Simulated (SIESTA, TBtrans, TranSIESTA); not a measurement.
# 3 atomic layers of Ge(001) between CoSi2(001) leads (relaxed at zero bias, lead layers held): electron transport, part 4 of 4

Which level of theory is enough for the transmission of 3 atomic layers of Ge(001) between CoSi2(001) leads (relaxed at zero bias, lead layers held)? The current runs along the third cell vector; the first and last atoms are layers of the leads.

SIESTA 5.4.2, TranSIESTA 5.4.2 and TBtrans 5.4.2; PBE, numerical atomic orbitals (DZP), PseudoDojo norm-conserving files converted to PSML; other levels are named step by step (the session's first sound run).

So far, conductance (G₀): step 5 (T(E) at 0 V) 0.488; step 7 (case periodic cell) 0.470; step 9 (case basis SZP, periodic cell) 0.460; step 11 (LDA PseudoDojo norm-conserving, case functional LDA, periodic …) 0.481.

## 12. Self-consistent junction, 0 V

This step: PBE, numerical atomic orbitals (DZP), PseudoDojo norm-conserving files converted to PSML; periodic run of the junction (SIESTA 5.4.2).

 The transverse mesh named in this case acts in the transmission step alone.

DEV.fdf reads:

```
SystemLabel DEV
NumberOfAtoms 41
NumberOfSpecies 3
%block ChemicalSpeciesLabel
  1 27 Co
  2 14 Si
  3 32 Ge
%endblock ChemicalSpeciesLabel
LatticeConstant 1.0 Ang
%block LatticeVectors
  3.818377 0.000000 0.000000
  0.000000 3.818377 0.000000
  0.000000 0.000000 38.342000
%endblock LatticeVectors
AtomicCoordinatesFormat Ang
%block AtomicCoordinatesAndAtomicSpecies
  0.000000 0.000000 0.675000 1
  1.909188 0.000000 2.025000 2
  0.000000 1.909188 2.025000 2
  1.909188 1.909188 3.375000 1
  1.909188 0.000000 4.725000 2
  0.000000 1.909188 4.725000 2
  0.000000 0.000000 6.075000 1
  1.909188 0.000000 7.425000 2
  0.000000 1.909188 7.425000 2
  1.909188 1.909188 8.775000 1
  1.909188 0.000000 10.125000 2
  0.000000 1.909188 10.125000 2
  -0.000000 -0.000000 11.422092 1
  1.909188 -0.000000 12.656108 2
  -0.000000 1.909188 12.679034 2
  1.909189 1.909189 14.043621 1
  1.909188 -0.000000 15.153031 2
  -0.000000 1.909188 15.305449 2
  -0.000001 -0.000000 16.914918 3
  1.909188 -0.000000 18.499307 3
  1.909187 1.909188 20.085656 3
  1.909189 -0.000000 21.861045 2
  -0.000001 1.909188 21.701229 2
  -0.000000 -0.000000 22.969974 1
  1.909189 -0.000000 24.378204 2
  0.000000 1.909188 24.352651 2
  1.909189 1.909188 25.618774 1
  1.909189 -0.000000 26.954309 2
  0.000000 1.909188 26.939335 2
  0.000000 0.000000 28.217000 1
  1.909188 0.000000 29.567000 2
  0.000000 1.909188 29.567000 2
  1.909188 1.909188 30.917000 1
  1.909188 0.000000 32.267000 2
  0.000000 1.909188 32.267000 2
  0.000000 0.000000 33.617000 1
  1.909188 0.000000 34.967000 2
  0.000000 1.909188 34.967000 2
  1.909188 1.909188 36.317000 1
  1.909188 0.000000 37.667000 2
  0.000000 1.909188 37.667000 2
%endblock AtomicCoordinatesAndAtomicSpecies
XC.Functional GGA
XC.Authors PBE
PAO.BasisSize DZP
PAO.EnergyShift 0.01 Ry
PAO.SplitNorm 0.15
Mesh.Cutoff 300 Ry
ElectronicTemperature 300 K
Spin non-polarized
MaxSCFIterations 200
SCF.MustConverge true
SCF.DM.Tolerance 0.0001
SCF.H.Tolerance 0.001 eV
SCF.Mixer.Method Pulay
SCF.Mixer.Weight 0.05
SCF.Mixer.History 10
WriteMullikenPop 1
%block kgrid.MonkhorstPack
  8 0 0 0.0
  0 8 0 0.0
  0 0 2 0.0
%endblock kgrid.MonkhorstPack
%block TS.Elecs
  Left
  Right
%endblock TS.Elecs
%block TS.Elec.Left
  HS ELEC.TSHS
  DM-init bulk
  chemical-potential Left
  semi-inf-direction -A3
  electrode-position 1
  bulk true
  Eta 0.0001 eV
  Out-of-core true
  tbt.Out-of-core false
%endblock TS.Elec.Left
%block TS.Elec.Right
  HS ELEC.TSHS
  DM-init bulk
  chemical-potential Right
  semi-inf-direction +A3
  electrode-position end -1
  bulk true
  Eta 0.0001 eV
  Out-of-core true
  tbt.Out-of-core false
%endblock TS.Elec.Right
%block TS.ChemPots
  Left
  Right
%endblock TS.ChemPots
%block TS.ChemPot.Left
  mu V/2
  contour.eq
    begin
      C-Left
      T-Left
    end
%endblock TS.ChemPot.Left
%block TS.Contour.C-Left
  part circle
  from -120.0 eV + V/2 to -10 kT + V/2
  points 40
  method g-legendre
%endblock TS.Contour.C-Left
%block TS.Contour.T-Left
  part tail
  from prev to inf
  points 10
  method g-fermi
%endblock TS.Contour.T-Left
%block TS.ChemPot.Right
  mu -V/2
  contour.eq
    begin
      C-Right
      T-Right
    end
%endblock TS.ChemPot.Right
%block TS.Contour.C-Right
  part circle
  from -120.0 eV - V/2 to -10 kT - V/2
  points 40
  method g-legendre
%endblock TS.Contour.C-Right
%block TS.Contour.T-Right
  part tail
  from prev to inf
  points 10
  method g-fermi
%endblock TS.Contour.T-Right
TS.Elecs.Neglect.Principal true
TS.Contours.Eq.Pole 2.5 eV
%block TS.Contours.nEq
  neq
%endblock TS.Contours.nEq
%block TS.Contour.nEq.neq
  part line
  from -|V|/2 - 5 kT to |V|/2 + 5 kT
  delta 0.02 eV
  method mid-rule
%endblock TS.Contour.nEq.neq
Diag.ParallelOverK true
SaveElectrostaticPotential true
DM.UseSaveDM true
SolutionMethod diagon
TS.HS.Save true
```

The run is started by

```sh
$ OMP_NUM_THREADS=1 mpirun -n 4 siesta DEV.fdf > dense.scf0.out
```

The program printed:

```text
[...]
initatomlists: Number of atoms, orbitals, and projectors:     41   620   738
siesta: k-grid: Number of k-points = 77
Attempting to read DM from file... Failed...
InitMesh: MESH = 40 x 40 x 400 = 640000
[...]
iscf     Eharris(eV)        E_KS(eV)     FreeEng(eV)     dDmax    Ef(eV) dHmax(eV)
[...]
scf:   27   -60251.780322   -60251.780320   -60251.813098  0.000121 -4.519694  0.001215
   scf:   28   -60251.780321   -60251.780321   -60251.813098  0.000030 -4.519674  0.001331
   scf:   29   -60251.780321   -60251.780321   -60251.813099  0.000028 -4.519654  0.001167
   scf:   30   -60251.780321   -60251.780321   -60251.813099  0.000017 -4.519644  0.000816
[...]
SCF Convergence by DM+H criterion
max |DM_out - DM_in|         :     0.0000165891
max |H_out - H_in|      (eV) :     0.0008160939
SCF cycle converged after 30 iterations
siesta:         Total =  -60251.780321
siesta:         Fermi =      -4.519644
Job completed
```

The job ended after 11 min (4 MPI ranks of Arm Neoverse V1, shared host; peak memory 1.7 GiB).

Counted from each run's Fermi level, the end layer's on-site energies lie 0.059 eV from those of the bulk electrode, a step that scatters a little.

## 13. Transmission at zero bias

This step: PBE, numerical atomic orbitals (DZP), PseudoDojo norm-conserving files converted to PSML; Hamiltonian of the periodic cell between leads' self-energies (TBtrans 5.4.2).

TBT.fdf reads:

```
TS.Voltage 0 eV
TBT.HS DEV.TSHS
%block TBT.k
  28 0 0 0.0
  0 28 0 0.0
  0 0 1 0.0
%endblock TBT.k
%block TBT.Contour.line
  from -0.62 eV to 0.62 eV
  delta 0.04 eV
  method mid-rule
%endblock TBT.Contour.line
TBT.T.Bulk true
TBT.DOS.Gf true
TBT.T.Eig 0
TBT.Elecs.Eta 0.0001 eV
%include DEV.fdf
```

The run is started by

```sh
$ OMP_NUM_THREADS=1 mpirun -n 4 tbtrans TBT.fdf > dense.tbt0.out
```

The program printed:

```text
[set-up: chosen lines alone; mixer, timer, moment and ruler lines and repeats of a warning are left out throughout]
                           *  WELCOME TO TBtrans  *
reinit: Reading from file TBT.fdf
reinit: System Label: DEV
tbt: Number of transport k-points = 394
tbt: Electronic temperature (reference)             =  300.0000 K
tbt: No applied bias
tbt:           >> Electrodes <<
tbt: >> Left
tbt:   Chemical shift                               =    0.000000 eV
tbt:   Electronic temperature                       =  300.000000 K
[...]
tbt:   Electronic temperature                       =  300.000000 K
tbt:   Electrode self-energy imaginary Eta          =  0.1000E-03 eV
ts:              >> TBtrans contour <<
 Left principal cell is perfect!
 Right principal cell is perfect!
Region (17): [A]-device
  [ 13 -- 29 ]
  [ 1 -- 12 ]
  [ 13 -- 19 ]
  [ 30 -- 41 ]
  [ 21 -- 29 ]
Region (3): [TRI] device region
tbt: [memory] sum of electrode and sparse: 26.712 MB
tbt: Estimated file size of DEV.TBT.nc: 29.047 MB
[...]
Currents (ensure entire Fermi function window):
Left -> Right, V [V] / I [A]:  0.00000     V /  0.00000     A
Left -> Right, V [V] / P [W]:  0.00000     V /  0.00000     W
```

Run time: 28 min. Hardware: 4 MPI ranks; peak memory 0.3 GiB.

One spin. Table of transmission by energy, zero at the Fermi level:

```csv
energy (eV),transmission
-0.600,0.515
-0.560,0.562
-0.520,0.587
-0.480,0.575
-0.440,0.557
-0.360,0.548
-0.320,0.537
-0.240,0.507
-0.200,0.490
-0.160,0.486
-0.080,0.489
-0.040,0.481
0.000,0.463
0.040,0.462
0.080,0.483
0.120,0.483
0.160,0.477
0.200,0.462
0.240,0.453
0.320,0.445
0.360,0.441
0.440,0.391
0.480,0.390
0.560,0.401
0.600,0.374
```

The conductance is 0.471 G0, 3.4 % under that of the case PBE, DZP. Per area that is a resistance of 0.00399 Ω µm², or 2.73 fΩ m² once the contact resistance of the lead's 1.488 channels (thermal mean) is taken off.

## 14. Levels compared

This step: transmission of one junction over levels of basis, functional and code, with cost (SIESTA post-processed).

The levels are set side by side. They share one geometry, unless a row names other leads, so they differ by the settings that each row names.

Times from shared hosts. Ladder, by row:

```csv
level,program,"T at E_F, sum over listed spins",conductance (G0),r.m.s. of T(E) from the first row,"core-minutes, all zero-bias steps"
"PBE, DZP",TBtrans,0.4895,0.4879,0,116.7
periodic cell,TBtrans,0.4682,0.4705,0.0216,72.43
"basis SZP, periodic cell",TBtrans,0.4595,0.4603,0.03827,27.56
"functional LDA, periodic cell",TBtrans,0.4767,0.4814,0.01766,71.33
"periodic cell, transverse k mesh 28×28",TBtrans,0.4629,0.4712,0.02741,158.2
```

1e-10 stands for smaller values and for energies where a level's lead has no channel. Table of transmission by energy, zero at the Fermi level:

```csv
energy (eV),"PBE, DZP",periodic cell,"basis SZP, periodic cell","functional LDA, periodic cell","periodic cell, transverse k mesh …"
-0.600,0.501,0.485,0.462,0.492,0.515
-0.520,0.558,0.570,0.527,0.583,0.587
-0.480,0.557,0.569,0.564,0.580,0.575
-0.440,0.558,0.561,0.559,0.574,0.557
-0.360,0.573,0.558,0.544,0.576,0.548
-0.280,0.558,0.548,0.546,0.559,0.525
-0.240,0.563,0.525,0.522,0.532,0.507
-0.200,0.539,0.480,0.493,0.493,0.490
-0.120,0.490,0.465,0.463,0.476,0.489
-0.040,0.480,0.466,0.456,0.477,0.481
0.000,0.489,0.468,0.459,0.477,0.463
0.040,0.488,0.471,0.465,0.487,0.462
0.120,0.520,0.487,0.456,0.497,0.483
0.200,0.482,0.467,0.453,0.474,0.462
0.240,0.475,0.475,0.438,0.484,0.453
0.280,0.486,0.470,0.448,0.491,0.456
0.360,0.459,0.441,0.414,0.448,0.441
0.440,0.450,0.428,0.407,0.420,0.391
0.480,0.406,0.392,0.363,0.397,0.390
0.520,0.390,0.383,0.361,0.407,0.397
0.600,0.393,0.364,0.345,0.366,0.374
```

## 15. Summary of results

```yaml
conductance_pbe_dzp: 0.488 G₀
conductance_periodic_cell: 0.470 G₀
conductance_basis_szp_periodic_cell: 0.460 G₀
conductance_functional_lda_periodic_cell: 0.481 G₀
conductance_periodic_cell_transverse_k_mesh_28x28: 0.471 G₀
largest_force_component_left_on_a_free_atom_in_the_relaxation_shown_at_its_settings: 0.0579 eV/Å
```

**Reading.** The conductance is 0.488 G0 by PBE, DZP and spans 0.460 (basis SZP, periodic cell) to 0.488 G0 (PBE, DZP) over the 5 levels of the ladder counted here; side tests aren't counted. So the choice hardly matters here. In the case PBE, DZP the junction passes 32 % of what the lead's channels allow. Among rungs that give a conductance the cost spans 28 to 158 core-minutes on shared hosts, where costs within about 30 % count as alike and the number of cycles enters too; among the ladder's rungs the cheapest within 10 % of the conductance by PBE, DZP is basis SZP, periodic cell, a match at the Fermi level that need not hold over the whole curve. T(E) is not on one transverse mesh throughout (14×14 and 28×28), so differences between cases hold the meshes' errors too. TranSIESTA warns that the electrodes have fewer than the 20 k-points along the current that it recommends. The first level has open boundaries; rungs on a periodic cell are best compared with each other, since against an open run the change of boundary enters too. The film is strained to the lead's lattice, with one termination and registry. Of the session's 17 records, 4 are not shown: repeated electrode runs and relaxations, cycles of the same form as earlier ones, some side tests of settings, or summaries that rest on unsound runs.

[Logs are printed without paths, hosts, clocks, repeated set-up lines and the standing remarks that a program may print on its own settings, such as how far it seeks lower states.]

[Hosts, paths, dates, database ids (printed as entryN), source tags and the programs' standing remarks are cut or masked in the printed files.]

[The hand estimate by Mott's formula is printed only where it lies within 25 % of the full integral.]
